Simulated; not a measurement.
# Simulated STM of Cu(331), part 2 of 3

Aim: Tersoff-Hamann images and vacuum spectra of Cu(331).

Plane-wave DFT, PBE, built-in PAW (the session's first sound run).

So far, work function, upper face (eV): step 2 (relaxation) 4.44.

## (3) Band densities for the images

This step: plane-wave DFT, PBE, built-in PAW; Tersoff-Hamann images.

In the Tersoff-Hamann model the current follows the density of the states between the Fermi level and the bias, at the tip's place. That density is a faint tail, so the mesh is dense, empty bands are added and converged tightly, and narrow windows give the spectrum.

input.yaml

```yaml
crystal:
  lattice:
    - [2.55265548, 0.0, 0.0]
    - [-1.27632774, 5.56338364, 0.0]
    - [0.0, 0.0, 25.2819079927]
  atoms:
    - { symbol: Cu, position: [0.05263158, 0.10526316, 0.3362088021] }
    - { symbol: Cu, position: [0.736842105, 0.47368421, 0.3689670416] }
    - { symbol: Cu, position: [0.42105263, 0.84210526, 0.4017252812] }
    - { symbol: Cu, position: [0.1064506069, 0.2117974921, 0.4344273358] }
    - { symbol: Cu, position: [0.7918195835, 0.5819909583, 0.467695999] }
    - { symbol: Cu, position: [0.4774224742, 0.9522617665, 0.5007827676] }
    - { symbol: Cu, position: [0.161719236, 0.3201700215, 0.5336530998] }
    - { symbol: Cu, position: [0.8470347506, 0.6904315545, 0.5660795849] }
    - { symbol: Cu, position: [0.5349197332, 0.065305733, 0.6009783828] }
    - { symbol: Cu, position: [0.21530915, 0.4258474121, 0.6331445067] }
    - { symbol: Cu, position: [0.8994031144, 0.7935509246, 0.6612032933] }
kpoints:
  mp_grid: { grid: [24, 12, 1] }
hamiltonian:
  xc: pbe
scf:
  occupations: { method: fermi_dirac, width: 0.05 }
  convergence: { dr2_threshold: 1.0e-09 }
  n_extra_bands: 23
efield:
  axis: 3
  dipole_correction: true
  ramp_position: 0.97
  ramp_width: 0.06
output:
  band_densities:
    - { e_range: [-0.1, 0] }
    - { e_range: [-0.5, 0] }
    - { e_range: [-1.0, 0] }
    - { e_range: [0, 0.1] }
    - { e_range: [0, 0.5] }
    - { e_range: [0, 1.0] }
    - { e_range: [-2.0, -1.8] }
    - { e_range: [-1.8, -1.6] }
    - { e_range: [-1.6, -1.4] }
    - { e_range: [-1.4, -1.2] }
    - { e_range: [-1.2, -1.0] }
    - { e_range: [-1.0, -0.8] }
    - { e_range: [-0.8, -0.6] }
    - { e_range: [-0.6, -0.4] }
    - { e_range: [-0.4, -0.2] }
    - { e_range: [-0.2, 0.0] }
    - { e_range: [0.0, 0.2] }
    - { e_range: [0.2, 0.4] }
    - { e_range: [0.4, 0.6] }
    - { e_range: [0.6, 0.8] }
    - { e_range: [0.8, 1.0] }
    - { e_range: [1.0, 1.2] }
    - { e_range: [1.2, 1.4] }
    - { e_range: [1.4, 1.6] }
    - { e_range: [1.6, 1.8] }
    - { e_range: [1.8, 2.0] }
  band_residual_tolerance: 0.0001
  dos: { projected: true, e_range: [-5, 4] }
  write_potential: true
  write_density: true
  volumetric_format: npy
```

Launch:

```console
$ dft run input.yaml --threads 4 --pin off --max-ram 6144MiB --backend cpu --events-out ev --progress --plain --runs-dir out
```

Numbers of over 12 decimals in the logs are rounded to 6 here.

Log:

```text
[...]
Crystal: 11 atoms, lattice volume = 359.039 Å³
Basis set: ecut = 420 eV, 7063 PW (Γ)
Bands: 128, of which v1, the nominal top of the filled ones, is band 105 counted from 1 (104 counted from 0)
Symmetry: 1 space group operations
[...]
k-points: 146 of 288 (time reversal used)
[...]
SCF iter   1: F=—  HF=-72874.157478 eV  |F-HF|=—  |Δ(HF+E_count)|=         —  Δρ=1.35e-3  dr2=2.50e-2  ethr=1.77e-3  p=-0.003 e·Å  D=-1.67e-3 V/Å  ΔV_dip=0.04 eV  dr2_dipole=2.72e-3  V_vac-E_F(+/−)=4.40/4.36 eV  ⟨swp⟩=7.0  Hψ=77186  notcnv=0  defer=1223
[...]
SCF iter  13: F=-72874.169750 eV  HF=-72874.169750 eV  |F-HF|=5.09e-10  |Δ(HF+E_count)|=   6.33e-9  Δρ=4.69e-7  dr2=5.61e-10  ethr=1.00e-12  p=-0.003 e·Å  D=-1.29e-3 V/Å  ΔV_dip=0.03 eV  dr2_dipole=2.42e-12  V_vac-E_F(+/−)=4.40/4.37 eV  ⟨swp⟩=17.9  Hψ=87987  notcnv=0
SCF 1 converged in 13 iterations: F = -72874.169750 eV  dr2 = 5.61e-10
[...]
SCF converged after 13 iterations
Free energy (F): -72874.169750 eV
[...]
Internal energy: -72874.135896 eV  (E = F + TS)
E sigma→0 (E₀):  -72874.152823 eV
Entropy (-TS):   -0.033854 eV (-3.078 meV/atom)
Fermi energy:    3.294136 eV
Dipole field:    D = -0.001291 V/Å  (p = -0.002562 e·Å, saw-weighted, corrected)
Work function:   Φ+ = 4.4043 eV   Φ− = 4.3716 eV
[...]
--- Band table (eV; the first three rows and the last of 146) ---
  k-point 0: bands = [... 101 lower, 1.8925, 1.8973, 2.0359, 2.0871, 2.4377, 2.4507, 3.2972, 3.3748, ... 19 higher]
  k-point 1: bands = [... 101 lower, 1.8940, 1.9000, 1.9570, 2.0468, 2.4349, 2.7610, 3.2134, 3.4788, ... 19 higher]
  k-point 2: bands = [... 101 lower, 1.8105, 1.8959, 1.9098, 1.9943, 2.5582, 3.0027, 3.2965, 3.8472, ... 19 higher]
  k-point 145: bands = [... 101 lower, 3.2197, 3.7400, 3.7790, 4.5193, 4.5661, 4.9857, 5.8529, 6.3559, ... 19 higher]
--- Band densities, each state counted as filled ---
  window                                       electrons  max residual (eV)  cut levels
  e_range: [-0.1, 0]                            0.402778             4.5e-6           0
  e_range: [-0.5, 0]                            1.791667             4.5e-6           0
  e_range: [-1, 0]                              3.777778             4.5e-6           0
  e_range: [0, 0.1]                             0.444444             1.1e-5           0
  e_range: [0, 0.5]                             1.923611             4.3e-5           0
  e_range: [0, 1]                               3.416667             4.3e-5           0
  e_range: [-2, -1.8]                           8.805556             2.3e-6           0
  e_range: [-1.8, -1.6]                        10.861111             1.9e-6           0
  e_range: [-1.6, -1.4]                         9.583333             1.9e-6           0
  e_range: [-1.4, -1.2]                         1.770833             2.5e-6           0
  e_range: [-1.2, -1]                           0.902778             9.4e-7           0
  e_range: [-1, -0.8]                           0.812500             1.1e-6           0
  e_range: [-0.8, -0.6]                         0.812500             1.1e-6           0
  e_range: [-0.6, -0.4]                         0.611111             1.1e-6           0
  e_range: [-0.4, -0.2]                         0.763889             1.1e-6           0
  e_range: [-0.2, 0]                            0.777778             4.5e-6           0
  e_range: [0, 0.2]                             0.736111             4.3e-5           0
  e_range: [0.2, 0.4]                           0.631944             3.7e-5           0
  e_range: [0.4, 0.6]                           0.888889             3.8e-5           0
  e_range: [0.6, 0.8]                           0.777778             3.0e-5           0
  e_range: [0.8, 1]                             0.381944             2.2e-5           0
  e_range: [1, 1.2]                             0.840278             4.8e-5           0
  e_range: [1.2, 1.4]                           0.750000             2.6e-5           0
  e_range: [1.4, 1.6]                           0.791667             4.4e-5           0
  e_range: [1.6, 1.8]                           0.548611             3.4e-5           0
  e_range: [1.8, 2]                             0.750000             2.7e-5           0
```

It took 3.9 min on 4 threads of Intel Xeon Platinum 8375C at 2.90GHz (Ice Lake), shared host; peak memory 6.1 GiB; 16 min of CPU time.

Reading the cycles: dr2 is the Hartree energy of the density residual (eV), the measure of convergence; HF is the Harris–Foulkes estimate of the energy, which meets the free energy F at convergence.

Numbers from this step:

- energy at zero smearing: -72874.1528 eV
- work function, upper face: 4.404 eV
- work function, lower face: 4.372 eV
- dipole along the normal: -0.002562 e·Å
- decay constant at -0.1 V: 1.138 Å⁻¹
- decay constant at -0.5 V: 1.187 Å⁻¹
- decay constant at -1 V: 1.204 Å⁻¹
- decay constant at +0.1 V: 1.083 Å⁻¹
- decay constant at +0.5 V: 1.069 Å⁻¹
- decay constant at +1 V: 1.066 Å⁻¹
- step between the vacuum levels: 0.03264 eV

Tip height over the top atom over a1 and a2. Constant current at the density 1.494e-05 e/Å^3, sample bias +0.1 V.

Ten even steps from '_' (3.13 Å) to '@' (3.70 Å):
```
####################################
%%%%%%%%%%%%%%%%%%%%%%%%%%%%%%%%%%%%
@@@@@@@@@@@@@@@@@@@@@@@@@@@@@@@@@@@@
@@@@@@@@@@@@@@@@@@@@@@@@@@@@@@@@@@@@
@@@@@@@@@@@@@@@@@@@@@@@@@@@@@@@@@@@@
@@@@@@@@@@@@@@@@@@@@@@@@@@@@@@@@@@@@
@@@@@@@@@@@@@@@@@@@@@@@@@@@@@@@@@@@@
%%%%%%%%%%%%%%%%%%%%%%%%%%%%%%%%%%%%
####################################
************************************
++++++++++++++++++++++++++++++++++++
------------------------------------
....................................
____________________________________
____________________________________
____________________________________
....................................
::::::::::::::::::::::::::::::::::::
====================================
++++++++++++++++++++++++++++++++++++
```
Columns: a1 from 0 to 0.944; rows upwards: a2 from 0 to 0.95.

Tip height over the top atom over a1 and a2. Constant current at the density 7.792e-05 e/Å^3, sample bias +0.5 V.

Ten even steps from '0' (3.13 Å) to '9' (3.70 Å):
```
777777666666777777
888888888888888888
999999999999999999
999999999999999999
999999999999999999
999999999999999999
999999999999999999
888888888888888888
777777777777777777
666666666666666666
555555555555555555
333333333333333333
222222222222222222
000000000000000000
000000000000000000
000000000000000000
000000000000000000
222222222222222222
333333333333333333
555555555555555555
```
Columns: a1 from 0 to 0.944; rows upwards: a2 from 0 to 0.95.

Tip height over the top atom over a1 and a2. Constant current at the density 1.715e-05 e/Å^3, sample bias -0.5 V.

Values in Å, 12 rows by 16 columns, each cell a mean:
```
3.58 3.58 3.58 3.57 3.57 3.57 3.57 3.57 3.57 3.57 3.57 3.57 3.57 3.58 3.58 3.58
3.64 3.64 3.64 3.64 3.64 3.64 3.64 3.64 3.64 3.64 3.64 3.64 3.64 3.64 3.64 3.64
3.67 3.67 3.67 3.67 3.67 3.67 3.67 3.67 3.67 3.67 3.67 3.67 3.67 3.67 3.67 3.67
3.66 3.66 3.66 3.65 3.65 3.65 3.65 3.65 3.65 3.66 3.66 3.66 3.66 3.66 3.66 3.66
3.60 3.60 3.60 3.60 3.60 3.60 3.60 3.60 3.60 3.60 3.60 3.60 3.60 3.60 3.60 3.60
3.51 3.51 3.51 3.51 3.51 3.51 3.51 3.51 3.51 3.51 3.51 3.51 3.51 3.51 3.51 3.51
3.39 3.39 3.39 3.39 3.39 3.39 3.39 3.39 3.39 3.39 3.39 3.39 3.39 3.39 3.39 3.39
3.29 3.29 3.29 3.29 3.29 3.29 3.29 3.29 3.28 3.28 3.28 3.28 3.28 3.28 3.28 3.29
3.22 3.22 3.22 3.22 3.22 3.22 3.22 3.22 3.22 3.22 3.22 3.22 3.22 3.22 3.22 3.22
3.24 3.24 3.24 3.24 3.24 3.24 3.24 3.23 3.23 3.23 3.23 3.23 3.23 3.24 3.24 3.24
3.33 3.33 3.33 3.33 3.33 3.33 3.33 3.33 3.33 3.33 3.33 3.33 3.33 3.33 3.33 3.33
3.46 3.46 3.46 3.45 3.45 3.45 3.45 3.45 3.45 3.45 3.45 3.45 3.45 3.45 3.45 3.46
```
Columns: a1 from 0 to 0.944; rows upwards: a2 from 0 to 0.95.

Tip height over the top atom over a1 and a2. Constant current at the density 3.414e-05 e/Å^3, sample bias -1 V.

Ten even steps from '_' (3.25 Å) to '@' (3.66 Å):
```
####################################
%%%%%%%%%%%%%%%%%%%%%%%%%%%%%%%%%%%%
@@@@@@@@@@@@@@@@@@@@@@@@@@@@@@@@@@@@
@@@@@@@@@@@@@@@@@@@@@@@@@@@@@@@@@@@@
@@@@@@@@@@@@@@@@@@@@@@@@@@@@@@@@@@@@
@@@@@@@@@@@@@@@@@@@@@@@@@@@@@@@@@@@@
%%%%%%%%%%%%%%%%%%%%%%%%%%%%%%%%%%%%
####################################
************************************
====================================
------------------------------------
::::........::::::::::::::::::::::::
____________________________________
____________________________________
____________________________________
____________________________________
....................................
------------------------------------
++++================================
************************************
```
Columns: a1 from 0 to 0.944; rows upwards: a2 from 0 to 0.95.

Density over a1 and a2. Constant height 3.5 Å over the top atom, sample bias -1 V.

Ten even steps from '_' (1.97 × 1e-5 e/Å³) to '@' (5.13 × 1e-5 e/Å³):
```
************************************
%%%%%%%%%%%%%%%%%%%%%%%%%%%%%%%%%%%%
@@@@@@@@@@@@@@@@@@@@@@@@@@@@@@@@@@@@
@@@@@@@@@@@@@@@@@@@@@@@@@@@@@@@@@@@@
@@@@@@@@@@@@@@@@@@@@@@@@@@@@@@@@@@@@
@@@@@@@@%%%%%%%%%%%%@@@@@@@@@@@@@@@@
############################%%%%%%##
************************************
====================================
------------------------------------
::::::::::::::::::::::::::::::::::::
....................................
____________________________________
____________________________________
____________________________________
____________________________________
..............______________........
::::::::::::::::::::::::::::::::::::
------------------------------------
++++++++++++==============++++++++++
```
Columns: a1 from 0 to 0.944; rows upwards: a2 from 0 to 0.95.

Local density of states 4 A over the top atom against energy, zero at the Fermi level; values in e/(Å³ eV):

```
energy (eV)  mean over the cell  over Cu (atom 11)
      -1.90              7.0e-6             1.1e-5
      -1.70              8.6e-6             1.4e-5
      -1.50              5.4e-6             9.8e-6
      -1.30              9.6e-6             1.5e-5
      -1.10              1.2e-5             1.8e-5
      -0.90              1.0e-5             1.4e-5
      -0.70              7.9e-6             1.1e-5
      -0.50              1.0e-5             1.5e-5
      -0.30              1.2e-5             1.8e-5
      -0.10              1.1e-5             1.5e-5
      -0.05              1.7e-5             2.3e-5
       0.05              5.1e-5             7.4e-5
       0.10              6.0e-5             8.6e-5
       0.30              4.4e-5             6.5e-5
       0.50              5.3e-5             7.4e-5
       0.70              3.8e-5             5.4e-5
       0.90              2.3e-5             3.0e-5
       1.10              6.6e-5             1.0e-4
       1.30              7.3e-5             1.3e-4
       1.50              6.9e-5             1.2e-4
       1.70              2.1e-4             3.0e-4
       1.90              1.8e-4             2.7e-4
```

States from 0 to 1 eV. The planar mean of the window's density by height over the top atom:

| height over the top atom (Å) | planar mean of the window's density (e/Å³) |
| --- | --- |
| 1.50 | 0.00614 |
| 1.75 | 0.00399 |
| 2.00 | 0.00253 |
| 2.25 | 0.00157 |
| 2.50 | 9.7e-4 |
| 2.75 | 5.9e-4 |
| 3.00 | 3.5e-4 |
| 3.25 | 2.1e-4 |
| 3.50 | 1.3e-4 |
| 3.75 | 7.4e-5 |
| 4.00 | 4.3e-5 |
| 4.25 | 2.5e-5 |
| 4.50 | 1.5e-5 |
| 4.75 | 8.6e-6 |
| 5.00 | 5.0e-6 |
| 5.25 | 2.9e-6 |
| 5.50 | 1.7e-6 |
| 5.75 | 9.7e-7 |
| 6.00 | 5.7e-7 |
| 6.25 | 3.3e-7 |
| 6.50 | 1.9e-7 |
| 6.75 | 1.1e-7 |
| 7.00 | 6.8e-8 |

Projected DOS per atom over height of the atomic layer and energy from the Fermi level. Layers: Cu Cu Cu Cu Cu Cu Cu Cu Cu Cu Cu from below.

Ten even steps from '0' (0.04 states/eV) to '9' (6.11 states/eV), each cell a mean:
```
00000000000
00000000000
00000000000
00000000000
00000000000
00000000000
00000000000
00000000000
00000000000
00000000000
00000000000
00000000000
00000000000
97565556579
87555555477
66544445566
66656665666
34544554533
13433233432
12344444321
01222222210
00111111100
```
Columns: height of the atomic layer (Å) from 8.5 to 16.7 (not evenly spaced); rows upwards: energy from the Fermi level (eV) from -4.97 to 3.92.

Band density in the cb plane at fractional x = 0.106, with atoms of Cu within 0.2 Å of it.

Ten steps, logarithmic in the rise over the least value, from '0' (0.000 Å⁻³) to '9' (0.050 Å⁻³), each cell a mean:
```
00001233333333333444443333333333321000000000
00001123333433333344443333322344321100000000
00000112233433333333333333222464332100000000
00000112233333333333333453222354332100000000
00000112233333333332233553222333332100000000
00000112333332234432222332122333321100000000
00000122333322223432222222223333321000000000
00001122333322222222222222246533221000000000
00001123333322222222355322258743211000000000
00001233332222333223698432246543210000000000
00012333322225774323598533333333210000000000
00012345432126996333355333333332110000000000
00012357852124785333333333343322110000000000
00012347962223333344433333443332210000000000
00012334542233333444443333443333211000000000
```
Columns run along c (16.0 Å, from fractional 0.23 to 0.86 of the cell), rows up along b (5.7 Å). Atoms in or near the plane, at fractional coordinates: Cu at (0.34, 0.11), Cu at (0.43, 0.21), Cu at (0.53, 0.32).

Band density in the cb plane at fractional x = 0.106, with atoms of Cu within 0.2 Å of it.

Ten steps, logarithmic in the rise over the least value, from '0' (0.00 Å⁻³) to '9' (0.20 Å⁻³), each cell a mean:
```
00001233332333333333333333333333321000000000
00001123333343333333333333222344332100000000
00000112233344333333333333222465432100000000
00000112233333333333333443222354432100000000
00000112233333333333333443222333322100000000
00000112333333334433333333222333321000000000
00000122333332333433333332233433221000000000
00000122333332233333333322247643211000000000
00001123333322333333455322268743211000000000
00001223333223343333698532257643210000000000
00011233322224775323698533334433210000000000
00012344532226996322355333333332110000000000
00012357862125885333333333333322110000000000
00012348962223443333333333333322210000000000
00012345542223333333333333333333211000000000
```
Columns run along c (16.0 Å, from fractional 0.23 to 0.86 of the cell), rows up along b (5.7 Å). Atoms in or near the plane, at fractional coordinates: Cu at (0.34, 0.11), Cu at (0.43, 0.21), Cu at (0.53, 0.32).

Band density in the cb plane at fractional x = 0.106, with atoms of Cu within 0.2 Å of it.

Ten steps, logarithmic in the rise over the least value, from '0' (0.00 Å⁻³) to '9' (0.49 Å⁻³), each cell a mean:
```
00001233322222222233322222222233321000000000
00001122222333222233322222222344321100000000
00000112222343222222222332222465332100000000
00000011222333222222223443212354322100000000
00000012223222223332223443222233321100000000
00000012233322223332222332222233221000000000
00000112333322223332222222223332211000000000
00000112333322222222233221247633210000000000
00000122233222222222355322268743210000000000
00001122222222333223698532257643210000000000
00001233222224775323698532234332210000000000
00012344532126996322355322223322110000000000
00012357862125885322233222222222110000000000
00012348963123333222222222322222110000000000
00012345542222222223322222322222211000000000
```
Columns run along c (16.0 Å, from fractional 0.23 to 0.86 of the cell), rows up along b (5.7 Å). Atoms in or near the plane, at fractional coordinates: Cu at (0.34, 0.11), Cu at (0.43, 0.21), Cu at (0.53, 0.32).

By hand: a state at energy E under a flat barrier decays with κ = 0.512 √(barrier in eV) Å⁻¹. For the window at +0.1 V the mean barrier is 4.40 − (+0.05) = 4.35 eV, so κ = 1.07 Å⁻¹ for states at the zone centre; the fit gives 1.08 Å⁻¹. The two agree.

Over the biases and setpoints the corrugation runs from 0.41 to 0.58 Å.

(Part 2 of 3 ends here.)

[Logs are printed without paths, hosts, clocks, repeated set-up lines and the standing remarks that a program may print on its own settings, such as how far it seeks lower states.]

[Hosts, paths, dates, database ids (printed as entryN), source tags and the programs' standing remarks are cut or masked in the printed files.]
